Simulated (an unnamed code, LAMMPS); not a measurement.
**A faulty run on Zn2+ FSI- in sulfolane and diethyl carbonate at 350 K (184 atoms)**

Program: the unnamed code. The cell: 45 C, 33 O, 90 H, 9 S, 2 N, 4 F and 1 Zn.

File input.yaml:

```yaml
crystal:
  lattice:
    - [12.57626, 0.0, 0.0]
    - [0.0, 12.57626, 0.0]
    - [0.0, 0.0, 12.57626]
  atoms:
    - { symbol: Xx, position: [0.77178, 0.93421, 0.91968] }
    - { symbol: C, position: [0.70787, 0.01952, 0.97294] }
    - { symbol: O, position: [0.77813, 0.07913, 0.0443] }
    - { symbol: C, position: [0.72517, 0.13816, 0.1155] }
    - { symbol: O, position: [0.62786, 0.14553, 0.12008] }
    - { symbol: O, position: [0.78966, 0.19589, 0.1701] }
    - { symbol: C, position: [0.74184, 0.26161, 0.2489] }
    - { symbol: C, position: [0.83613, 0.30398, 0.31044] }
    - { symbol: H, position: [0.79728, 0.88173, 0.97865] }
    - { symbol: H, position: [0.83515, 0.96792, 0.87056] }
    - { symbol: H, position: [0.73166, 0.89808, 0.85846] }
    - { symbol: H, position: [0.64592, 0.9829, 0.02593] }
    - { symbol: H, position: [0.68063, 0.06547, 0.90026] }
    - { symbol: H, position: [0.69568, 0.33049, 0.22067] }
    - { symbol: H, position: [0.6889, 0.20638, 0.29982] }
    - { symbol: H, position: [0.89964, 0.33619, 0.25738] }
    - { symbol: H, position: [0.88751, 0.23977, 0.35027] }
    - { symbol: H, position: [0.81179, 0.35969, 0.37288] }
    [... 160 atom lines left out ...]
    - { symbol: F, position: [0.74385, 0.51313, 0.25222] }
    - { symbol: S, position: [0.85304, 0.70144, 0.17204] }
    - { symbol: O, position: [0.82049, 0.61821, 0.09993] }
    - { symbol: O, position: [0.8084, 0.80465, 0.15705] }
    - { symbol: F, position: [0.9688, 0.71393, 0.12803] }
    - { symbol: Zn, position: [0.34365, 0.99839, 0.08439] }
kpoints:
  mp_grid: { grid: [1, 1, 1] }
hamiltonian:
  xc: pbe
  dispersion: d3bj
scf:
  occupations: { method: fixed }
  max_iter: 60
output:
  forces: true
```

Command:

```sh
$ dft run input.yaml --threads 8 --pin off --max-ram 15872MiB --backend cpu --events-out ev --progress --plain --runs-dir out
```

Log:

```text
Error: YAML parse error: error: line 7 column 17: `Xx` is not an element symbol (H … Og, case-exact)
 --> <input>:7:17
  |
5 |     - [0.0, 0.0, 12.57626]
6 |   atoms:
7 |     - { symbol: Xx, position: [0.77178, 0.93421, 0.91968] }
  |                 ^ `Xx` is not an element symbol (H … Og, case-exact)
8 |     - { symbol: C, position: [0.70787, 0.01952, 0.97294] }
9 |     - { symbol: O, position: [0.77813, 0.07913, 0.0443] }
  |
```

The job ended after 0.02 s (8 threads of Intel Xeon Platinum 8488C (Sapphire Rapids), shared host; peak memory 0.028 GiB).

**Question.** What is wrong with this input, and how is it mended?

An unknown element: crystal.atoms[0].symbol = "Xx".

The fix is to type the element's symbol rightly.

The program refused it before any cycle.

[Logs are printed without paths, hosts, clocks, repeated set-up lines and the standing remarks that a program may print on its own settings, such as how far it seeks lower states.]

[Hosts, paths, dates, database ids (printed as entryN), source tags and the programs' standing remarks are cut or masked in the printed files.]
